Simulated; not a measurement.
# Mo wire along [110], 9 atoms a period: bands by functional and under strain, part 2 of 4

What gap, if any, does the Mo wire along [110], 9 atoms a period have, and how does it change with the functional and under strain?

DFT PBE, plane waves, PAW; relaxation of a wire's period (the session's first sound run).

So far. Step 2 (Relaxation of atoms and period): The cell's length comes to 4.090 Å with spin left out.

## Step 3: The wire at its relaxed period

This step: DFT PBE, plane waves, PAW; channels and complex bands of a perfect wire.

At the relaxed period the Bloch states of the perfect wire are found at each energy: those that move forward count the open channels, and those that decay describe how a disturbance dies away inside the wire itself. An energy step of 0.035 eV is under the 0.039 eV that the program asks for its thermal average at 300 K.

Input file input.yaml:

```yaml
crystal:
  lattice:
    - [9.96, 0.0, 0.0]
    - [0.0, 11.269, 0.0]
    - [0.0, 0.0, 4.0901734112]
  atoms:
    - { symbol: Mo, position: [0.351475059, 0.680296505, 0.0] }
    - { symbol: Mo, position: [0.5, 0.499996222, 0.0] }
    - { symbol: Mo, position: [0.648524941, 0.680296505, 0.0] }
    - { symbol: Mo, position: [0.34543105, 0.499996222, 0.5] }
    - { symbol: Mo, position: [0.5, 0.302142168, 0.5] }
    - { symbol: Mo, position: [0.5, 0.697850276, 0.5] }
    - { symbol: Mo, position: [0.65456895, 0.499996222, 0.5] }
    - { symbol: Mo, position: [0.351475059, 0.319695939, 0.0] }
    - { symbol: Mo, position: [0.648524941, 0.319695939, 0.0] }
kpoints:
  mp_grid: { grid: [1, 1, 20] }
  band_path: { path: ["Γ", Z], npoints: 50 }
scf:
  occupations: { method: fermi_dirac, width: 0.05 }
hamiltonian:
  xc: pbe
output:
  transmission:
    e_range: [-2, 2]
    de: 0.035
    kmesh: [1, 1]
    reduced_basis: true
    leads: [[0, 0]]
  dos: { e_range: [-5, 4] }
  write_potential: true
  write_density: true
  volumetric_format: npy
  elf: true
```

Command:

```sh
$ dft run input.yaml --threads 8 --pin off --max-ram 16384MiB --backend cpu --events-out ev --progress --plain --runs-dir out
```

Numbers of over 12 decimals in the logs are rounded to 6 here.

The program printed:

```text
[...]
Crystal: 9 atoms, lattice volume = 459.078 Å³
Basis set: ecut = 420 eV, 8953 PW (Γ)
Bands: 76, of which v1, the nominal top of the filled ones, is band 63 counted from 1 (62 counted from 0)
Symmetry: 8 space group operations
[...]
k-points: 11 of 20
[...]
SCF iter   1: F=—  HF=-44586.670803 eV  |F-HF|=—  |Δ(HF+E_count)|=         —  Δρ=8.16e-3  dr2=7.85e-1  ethr=1.77e-3  ⟨swp⟩=8.8  Hψ=3824  notcnv=0
[...]
SCF iter  10: F=-44586.615090 eV  HF=-44586.615090 eV  |F-HF|=1.02e-10  |Δ(HF+E_count)|=   6.80e-8  Δρ=1.64e-6  dr2=2.31e-8  ethr=7.94e-11  ⟨swp⟩=7.3  Hψ=2174  notcnv=0
SCF 1 converged in 10 iterations: F = -44586.615090 eV  dr2 = 2.31e-8
[...]
NSCF: frozen V_eff on 51 k-points
transmission: 6 of 36 steps passed
transmission: 12 of 36 steps passed
[...]
transmission: 36 of 36 steps passed
WARN: The output density's exchange-correlation potential varies sharply where the density is thin. Do not read a vacuum level from v_tot or v_xc, or from such a field of the output density. On a cell that repeats whose density bears no net charge and no dipole along the vacuum's axis use v_es (v_loc + v_h of the components); under efield.dipole_correction with no amplitude use v_es + v_field, which holds any externa [...]
SCF converged after 10 iterations
Free energy (F): -44586.615090 eV
[...]
Internal energy: -44586.514804 eV  (E = F + TS)
E sigma→0 (E₀):  -44586.564947 eV
Entropy (-TS):   -0.100286 eV (-11.143 meV/atom)
Fermi energy:    3.954839 eV
[...]
--- Band table (eV; the first three rows and the last of 11) ---
  k-point 0: bands = [... 59 lower, 3.3111, 3.6963, 3.7532, 3.8786, 4.0608, 4.1002, 4.1498, 4.3648, ... 9 higher]
  k-point 1: bands = [... 59 lower, 3.2846, 3.7168, 3.7613, 3.7781, 3.9549, 4.1666, 4.3674, 4.4066, ... 9 higher]
  k-point 2: bands = [... 59 lower, 3.1498, 3.6004, 3.7651, 3.7905, 4.0799, 4.2589, 4.3729, 4.4941, ... 9 higher]
  k-point 10: bands = [... 59 lower, 3.2825, 3.3167, 3.7625, 3.7952, 3.8211, 4.4522, 4.5657, 4.5977, ... 9 higher]
--- Transmission ---
  basis      : 989 plane waves across, 6 finite elements along
  points     : 1, standing for a mesh of 1 x 1
  filling    : by the input's occupations and mesh, since the crystals that have channels conduct as metals do. If one of these is a semiconductor, that mesh has misplaced its level
  energies   : 115 from -2.000000 to 1.990000 eV about the Fermi level, 0.035000 eV apart; the leads are filled to 0.000000 eV, and channels, transmission and decay are at -0.005000 eV
  crystal 0  : Mo9, at the sites [0, 0], period 4.0902 Å: whole cells are its period
    offset         : up to 0.0000 Å between an atom of the period and one for which it stands
    filled         : 14.4 meV over the level at which it is neutral
    channels       : 5.000000e0 a spin
    conductance    : 3.5011e14 S/m² at 300 K; may be off by some 0.0 % by where its bands' edges are placed, 1.5 % from the distance to neutral
```

It took 4.6 min on 8 threads of Intel Xeon Platinum 8488C (Sapphire Rapids), shared host; peak memory 4.6 GiB; 30 min of CPU time.

The column dr2 measures how far the density is from self-consistency, as an energy; F and HF (Harris–Foulkes) agree once it is small.

Numbers from this step:

- energy at zero smearing: -44586.5649 eV
- channels at the energy nearest the Fermi level, one spin: 5
- conductance of the lead as this run defines it: 5.072 G₀
- band gap: 0 eV

The open channels of the lead, one spin by energy, zero at the Fermi level:

energy (eV), open channels of the lead, one spin and a bar:
```
    -2.00        1.0 
    -1.90        1.0 
    -1.79        1.0 
    -1.69        5.0 ###########
    -1.58        5.0 ###########
    -1.48        8.0 ###################
    -1.37        8.0 ###################
    -1.23        8.0 ###################
    -1.12        8.0 ###################
    -1.02        5.0 ###########
    -0.92        6.0 ##############
    -0.81        4.0 ########
    -0.70        4.0 ########
    -0.60        3.0 #####
    -0.49        3.0 #####
    -0.39        3.0 #####
    -0.28        5.0 ###########
    -0.18        6.0 ##############
    -0.07        7.0 ################
    -0.01        5.0 ###########
     0.07        5.0 ###########
     0.17        5.0 ###########
     0.28        4.0 ########
     0.38        6.0 ##############
     0.48        5.0 ###########
     0.59       11.0 ###########################
     0.69       11.0 ###########################
     0.80        7.0 ################
     0.91        5.0 ###########
     1.01        8.0 ###################
     1.11        9.0 ######################
     1.22        8.0 ###################
     1.36        8.0 ###################
     1.47       12.0 ##############################
     1.57        9.0 ######################
     1.68        9.0 ######################
     1.78        6.0 ##############
     1.89        9.0 ######################
     1.99       10.0 #########################
```

The slowest values at each energy, most degenerate partners merged, listed up to 1.5 1/Å. Im kz of the slowest decaying states against energy, zero at the Fermi level:

```
energy (eV)  decay 1 (Å⁻¹)  decay 2 (Å⁻¹)  decay 3 (Å⁻¹)  decay 4 (Å⁻¹)
     -2.000         0.0699          0.101          0.124          0.138
     -1.790         0.0321         0.0725         0.0880          0.117
     -1.615         0.0689         0.0741          0.125          0.156
     -1.405         0.0787         0.0952          0.175          0.182
     -1.195         0.0425          0.116          0.198          0.204
     -0.985         0.0434          0.131          0.143          0.179
     -0.810         0.0656         0.0801         0.0922          0.150
     -0.600          0.109          0.119          0.123          0.135
     -0.390         0.0127          0.114          0.118          0.122
     -0.215         0.0798         0.0850         0.0936          0.112
     -0.005         0.0326          0.107          0.126          0.190
      0.205         0.0457          0.102          0.166          0.225
      0.415         0.0651          0.118          0.167          0.172
      0.590         0.0657         0.0825         0.0892          0.119
      0.800         0.0370         0.0403         0.0867          0.119
      1.010        0.00829          0.103          0.111          0.117
      1.185         0.0580         0.0863          0.103          0.118
      1.395         0.0307         0.0761         0.0808         0.0968
      1.605         0.0822         0.0933          0.103          0.109
      1.815         0.0077         0.0130         0.0363         0.0948
```

The electronic bands at the labelled points (eV, zero at the Fermi level):

```
  point  band 60  band 61  band 62  band 63  band 64  band 65  band 66  band 67
      Γ    -0.64    -0.26    -0.20    -0.08     0.11     0.15     0.20     0.41
halfway    -0.36    -0.16    -0.11     0.00     0.21     0.30     0.34     0.55
      Z    -0.67    -0.64    -0.19    -0.16    -0.13     0.50     0.61     0.64
```

Valence density in the ca plane at fractional y = 0.302, with atoms of Mo within 0.2 Å of it. It is the smooth field of the valence electrons, not physical close to the nuclei.

Values in e/Å³, 24 rows by 14 columns, each cell a mean:
```
0.0 0.0 0.0 0.0 0.0 0.0 0.0 0.0 0.0 0.0 0.0 0.0 0.0 0.0
0.0 0.0 0.0 0.0 0.0 0.0 0.0 0.0 0.0 0.0 0.0 0.0 0.0 0.0
0.0 0.0 0.0 0.0 0.0 0.0 0.0 0.0 0.0 0.0 0.0 0.0 0.0 0.0
0.0 0.0 0.0 0.0 0.0 0.0 0.0 0.0 0.0 0.0 0.0 0.0 0.0 0.0
0.0 0.0 0.0 0.0 0.0 0.0 0.0 0.0 0.0 0.0 0.0 0.0 0.0 0.0
0.3 0.2 0.1 0.1 0.1 0.0 0.0 0.0 0.0 0.1 0.1 0.1 0.2 0.3
2.4 1.8 0.7 0.3 0.1 0.1 0.1 0.1 0.1 0.1 0.2 0.4 1.1 2.0
5.8 4.9 2.2 0.7 0.2 0.2 0.1 0.1 0.1 0.2 0.3 1.0 3.3 5.3
6.4 5.6 2.7 0.9 0.4 0.3 0.2 0.2 0.2 0.3 0.5 1.2 4.0 5.9
3.8 3.1 1.5 0.7 0.5 0.6 0.9 0.9 0.8 0.6 0.5 0.8 2.1 3.4
0.8 0.7 0.5 0.5 1.0 2.2 4.0 4.4 3.4 1.8 0.7 0.5 0.6 0.8
0.3 0.3 0.4 0.5 1.6 4.1 6.4 6.5 5.8 3.4 0.9 0.5 0.4 0.3
0.4 0.4 0.4 0.5 1.4 3.4 5.7 6.1 5.1 2.8 0.8 0.5 0.4 0.4
1.9 1.5 0.8 0.6 0.7 1.2 2.1 2.4 1.8 1.0 0.6 0.6 1.1 1.7
5.5 4.7 2.2 0.8 0.4 0.4 0.4 0.4 0.4 0.4 0.5 1.1 3.2 5.0
6.4 5.7 2.7 0.9 0.3 0.2 0.2 0.2 0.2 0.2 0.4 1.2 4.0 6.0
4.4 3.5 1.5 0.5 0.2 0.1 0.1 0.1 0.1 0.1 0.3 0.6 2.2 3.8
1.0 0.7 0.3 0.2 0.1 0.1 0.1 0.1 0.1 0.1 0.1 0.2 0.5 0.8
0.1 0.1 0.1 0.1 0.0 0.0 0.0 0.0 0.0 0.0 0.0 0.1 0.1 0.1
0.0 0.0 0.0 0.0 0.0 0.0 0.0 0.0 0.0 0.0 0.0 0.0 0.0 0.0
0.0 0.0 0.0 0.0 0.0 0.0 0.0 0.0 0.0 0.0 0.0 0.0 0.0 0.0
0.0 0.0 0.0 0.0 0.0 0.0 0.0 0.0 0.0 0.0 0.0 0.0 0.0 0.0
0.0 0.0 0.0 0.0 0.0 0.0 0.0 0.0 0.0 0.0 0.0 0.0 0.0 0.0
0.0 0.0 0.0 0.0 0.0 0.0 0.0 0.0 0.0 0.0 0.0 0.0 0.0 0.0
```
Columns run along c (4.1 Å), rows up along a (10.0 Å). Atoms in or near the plane, at fractional coordinates: Mo at (0.50, 0.50), Mo at (0.00, 0.35), Mo at (0.00, 0.65).

Electrostatic potential energy in the ca plane at fractional y = 0.302, with atoms of Mo within 0.2 Å of it. With pseudopotentials it is smooth inside the atoms' cores, unlike the true potential.

Values in eV, 24 rows by 14 columns, each cell a mean:
```
  8   8   8   8   8   8   8   8   8   8   8   8   8   8
  7   7   7   8   8   8   8   8   8   8   8   8   7   7
  7   7   7   7   7   8   8   8   8   8   7   7   7   7
  6   6   6   7   7   8   8   8   8   7   7   7   6   6
  3   3   5   6   7   7   8   8   8   7   6   5   4   3
 -6  -4   0   3   6   7   8   8   7   7   5   2  -2  -5
-37 -30 -14  -3   4   6   7   8   7   6   2  -5 -20 -33
-68 -61 -35 -12   1   5   6   7   6   4  -2 -17 -47 -64
-71 -67 -40 -15   0   2   3   3   3   2  -4 -20 -53 -69
-52 -44 -21  -7  -2  -6 -14 -16 -11  -5  -3 -10 -31 -47
-13  -9  -3  -2 -13 -33 -54 -58 -47 -27  -7  -2  -5 -10
  3   3   2  -3 -26 -55 -71 -71 -68 -48 -14  -1   3   3
 -1   0   1  -3 -22 -47 -68 -70 -62 -41 -11  -1   1   0
-31 -24 -10  -4  -7 -18 -34 -38 -28 -15  -4  -4 -15 -26
-66 -59 -32 -11  -1   0  -3  -4  -2   0  -3 -16 -44 -62
-71 -68 -41 -15   0   4   5   5   5   3  -4 -21 -54 -69
-57 -49 -25  -8   2   5   7   7   7   5   0 -11 -35 -52
-19 -15  -5   1   5   6   8   8   7   6   3  -1  -9 -16
  0   1   3   4   6   7   8   8   7   7   6   4   2   0
  5   5   6   6   7   7   8   8   8   7   7   6   5   5
  6   7   7   7   7   8   8   8   8   8   7   7   7   6
  7   7   7   7   8   8   8   8   8   8   8   7   7   7
  7   7   8   8   8   8   8   8   8   8   8   8   8   7
  8   8   8   8   8   8   8   8   8   8   8   8   8   8
```
Columns run along c (4.1 Å; values clipped at the 3rd and 97th percentile), rows up along a (10.0 Å). Atoms in or near the plane, at fractional coordinates: Mo at (0.50, 0.50), Mo at (0.00, 0.35), Mo at (0.00, 0.65).

ELF in the ca plane at fractional y = 0.302, with atoms of Mo within 0.2 Å of it. It is the smooth field of the valence electrons, not physical close to the nuclei.

Ten even steps from '0' (0.00) to '9' (0.73), each cell a mean:
```
00000000000000
00000000000000
00000111110000
00011222221000
00012233321100
21112344431111
87422356532367
89842456532599
79853443443699
99744444444589
44445899974444
45536975994355
34436998984444
66544677754456
99854432344599
79843455543598
99732466532489
54222355432234
00112344331100
00011233221100
00001111111000
00000000000000
00000000000000
00000000000000
```
Columns run along c (4.1 Å), rows up along a (10.0 Å). Atoms in or near the plane, at fractional coordinates: Mo at (0.50, 0.50), Mo at (0.00, 0.35), Mo at (0.00, 0.65).

By hand: the program gives 3.5011 × 10^14 S/m² over the cell's cross-section of 112.24 Å² = 1.122 × 10^-18 m², so one cell conducts 3.930 × 10^-4 S. Divided by G0 = 2e²/h = 7.748 × 10^-5 S this is 5.07 G0, a resistance of 2.54 kΩ.

At the computed energy nearest the Fermi level there are 5 channels a spin, and the thermal average gives 5.07 G₀.

## Step 4: Another level of theory, level LDA, cutoff 420 eV

This step: DFT LDA, plane waves, PAW; bands of a perfect wire at the PBE geometry.

The atoms stay at the PBE geometry and the functional changes. At fixed atoms LDA and the gradient-corrected functionals usually give like bands; this run checks that. Against the first PBE run of this kind, the mesh along the wire has 15 points against 20.

input.yaml, the sections that differ from step 3:

```yaml
kpoints:
  mp_grid: { grid: [1, 1, 15] }
  band_path: { path: ["Γ", Z], npoints: 50 }
hamiltonian:
  xc: lda
# crystal, scf: as in step 3
# output: removed
```

The program printed:

```text
[...]
Crystal: 9 atoms, lattice volume = 459.078 Å³
Basis set: ecut = 420 eV, 8953 PW (Γ)
Bands: 76, of which v1, the nominal top of the filled ones, is band 63 counted from 1 (62 counted from 0)
Symmetry: 8 space group operations
[...]
k-points: 8 of 15
[...]
SCF iter   1: F=—  HF=-43565.956401 eV  |F-HF|=—  |Δ(HF+E_count)|=         —  Δρ=8.57e-3  dr2=7.09e-1  ethr=1.77e-3  ⟨swp⟩=8.6  Hψ=2770  notcnv=0
[...]
SCF iter  10: F=-43565.875218 eV  HF=-43565.875218 eV  |F-HF|=7.14e-9  |Δ(HF+E_count)|=   6.77e-9  Δρ=1.19e-6  dr2=1.24e-8  ethr=7.94e-11  ⟨swp⟩=2.0  Hψ=1097  notcnv=0
SCF 1 converged in 10 iterations: F = -43565.875218 eV  dr2 = 1.24e-8
[...]
SCF converged after 10 iterations
Free energy (F): -43565.875218 eV
[...]
Internal energy: -43565.772224 eV  (E = F + TS)
E sigma→0 (E₀):  -43565.823721 eV
Entropy (-TS):   -0.102994 eV (-11.444 meV/atom)
Fermi energy:    3.668728 eV
[...]
--- Band table (eV; the first three rows and the last of 8) ---
  k-point 0: bands = [... 59 lower, 3.0060, 3.4079, 3.4607, 3.5848, 3.7566, 3.8233, 3.8285, 4.0432, ... 9 higher]
  k-point 1: bands = [... 59 lower, 2.9538, 3.4062, 3.4446, 3.4776, 3.7046, 3.8667, 4.0470, 4.1883, ... 9 higher]
  k-point 2: bands = [... 59 lower, 2.7184, 3.2706, 3.5148, 3.5266, 3.8085, 4.0468, 4.0954, 4.1820, ... 9 higher]
  k-point 7: bands = [... 59 lower, 2.9676, 3.0892, 3.4654, 3.5024, 3.5677, 4.1824, 4.2460, 4.3088, ... 9 higher]
```

Run time: 7.2 s. Hardware: 8 threads; peak memory 2 GiB.

This step gave:

| Quantity | Value |
| --- | --- |
| energy at zero smearing | -43565.8237 eV |

The electronic bands at the labelled points (eV, zero at the Fermi level):

```
  point  band 60  band 61  band 62  band 63  band 64  band 65  band 66  band 67
      Γ    -0.66    -0.26    -0.21    -0.08     0.09     0.15     0.16     0.37
halfway    -0.37    -0.17    -0.11     0.00     0.19     0.28     0.34     0.52
      Z    -0.67    -0.63    -0.19    -0.18    -0.12     0.48     0.60     0.63
```

Bands cross the Fermi level, as under PBE at the relaxed period.

## Step 5: Levels at the same atoms, level PBEsol, cutoff 420 eV

This step: DFT PBEsol, plane waves, PAW; bands of a perfect wire at the PBE geometry.

The atoms stay at the PBE geometry and the functional changes. At fixed atoms LDA and the gradient-corrected functionals usually give like bands; this run checks that. Against the first PBE run of this kind, the mesh along the wire has 15 points against 20.

Changes to input.yaml since step 4:

```diff
@@ -21,2 +21,2 @@
 hamiltonian:
-  xc: lda
+  xc: pbesol
```

The program printed:

```text
[...]
Crystal: 9 atoms, lattice volume = 459.078 Å³
Basis set: ecut = 420 eV, 8953 PW (Γ)
Bands: 76, of which v1, the nominal top of the filled ones, is band 63 counted from 1 (62 counted from 0)
Symmetry: 8 space group operations
[...]
k-points: 8 of 15
[...]
--- Band table (eV; the first three rows and the last of 8) ---
  k-point 0: bands = [... 59 lower, 3.2100, 3.6119, 3.6551, 3.7810, 3.9686, 4.0132, 4.0583, 4.2650, ... 9 higher]
  k-point 1: bands = [... 59 lower, 3.1565, 3.6048, 3.6470, 3.6714, 3.9039, 4.0915, 4.2690, 4.4016, ... 9 higher]
  k-point 2: bands = [... 59 lower, 2.8960, 3.4691, 3.7140, 3.7197, 4.0286, 4.2691, 4.2949, 4.3900, ... 9 higher]
  k-point 7: bands = [... 59 lower, 3.1508, 3.2729, 3.6503, 3.7062, 3.7579, 4.3862, 4.4396, 4.5084, ... 9 higher]
[key lines of the parts left out:]
SCF converged after 10 iterations
Free energy (F): -44057.992657 eV
Fermi energy:    3.865504 eV
```

Run time: 7.2 s. Hardware: 8 threads; peak memory 2 GiB.

Bands cross the Fermi level, as under PBE at the relaxed period.

## Step 6: Levels at the same atoms, level r2SCAN, cutoff 500 eV

This step: DFT r2SCAN, plane waves, PAW; bands of a perfect wire at the PBE geometry.

The atoms stay at the PBE geometry and the functional changes. r2SCAN also reads the kinetic-energy density; it often gives larger moments and wider gaps than PBE, at a higher cost. Against the first PBE run of this kind, the cutoff is 500 eV against 420 and the mesh along the wire has 15 points against 20.

Changes to input.yaml since step 5:

```diff
@@ -21,2 +21,2 @@
 hamiltonian:
-  xc: pbesol
+  xc: r2scan
```

The program printed:

```text
[...]
Crystal: 9 atoms, lattice volume = 459.078 Å³
Basis set: ecut = 500 eV, 11743 PW (Γ), exchange–correlation on 300×360×120 points (64 copies of the dense FFT grid, shifted against one another)
Bands: 76, of which v1, the nominal top of the filled ones, is band 63 counted from 1 (62 counted from 0)
Symmetry: 8 space group operations
[...]
k-points: 8 of 15
[...]
--- Band table (eV; the first three rows and the last of 8) ---
  k-point 0: bands = [... 59 lower, 3.2735, 3.6350, 3.7205, 3.8535, 4.0192, 4.0432, 4.2303, 4.4538, ... 9 higher]
  k-point 1: bands = [... 59 lower, 3.2131, 3.6337, 3.6678, 3.7337, 3.9866, 4.2554, 4.4616, 4.4872, ... 9 higher]
  k-point 2: bands = [... 59 lower, 2.9259, 3.5068, 3.7317, 3.7859, 4.1700, 4.3952, 4.4836, 4.5278, ... 9 higher]
  k-point 7: bands = [... 59 lower, 3.1294, 3.2760, 3.6531, 3.7531, 3.8164, 4.5183, 4.5257, 4.6602, ... 9 higher]
[key lines of the parts left out:]
SCF converged after 10 iterations
Free energy (F): -44689.636759 eV
Fermi energy:    3.928764 eV
```

Run time: 14 s. Hardware: 8 threads; peak memory 3 GiB; 1.7 min of CPU time.

The electronic bands at the labelled points (eV, zero at the Fermi level):

```
  point  band 60  band 61  band 62  band 63  band 64  band 65  band 66  band 67
      Γ    -0.66    -0.29    -0.21    -0.08     0.09     0.11     0.30     0.53
halfway    -0.40    -0.20    -0.10    -0.05     0.30     0.34     0.38     0.65
      Z    -0.73    -0.73    -0.26    -0.20    -0.12     0.55     0.63     0.72
```

Bands cross the Fermi level, as under PBE at the relaxed period.

(Continued in part 3 of 4.)

[Logs are printed without paths, hosts, clocks, repeated set-up lines and the standing remarks that a program may print on its own settings, such as how far it seeks lower states.]

[Hosts, paths, dates, database ids (printed as entryN), source tags and the programs' standing remarks are cut or masked in the printed files.]
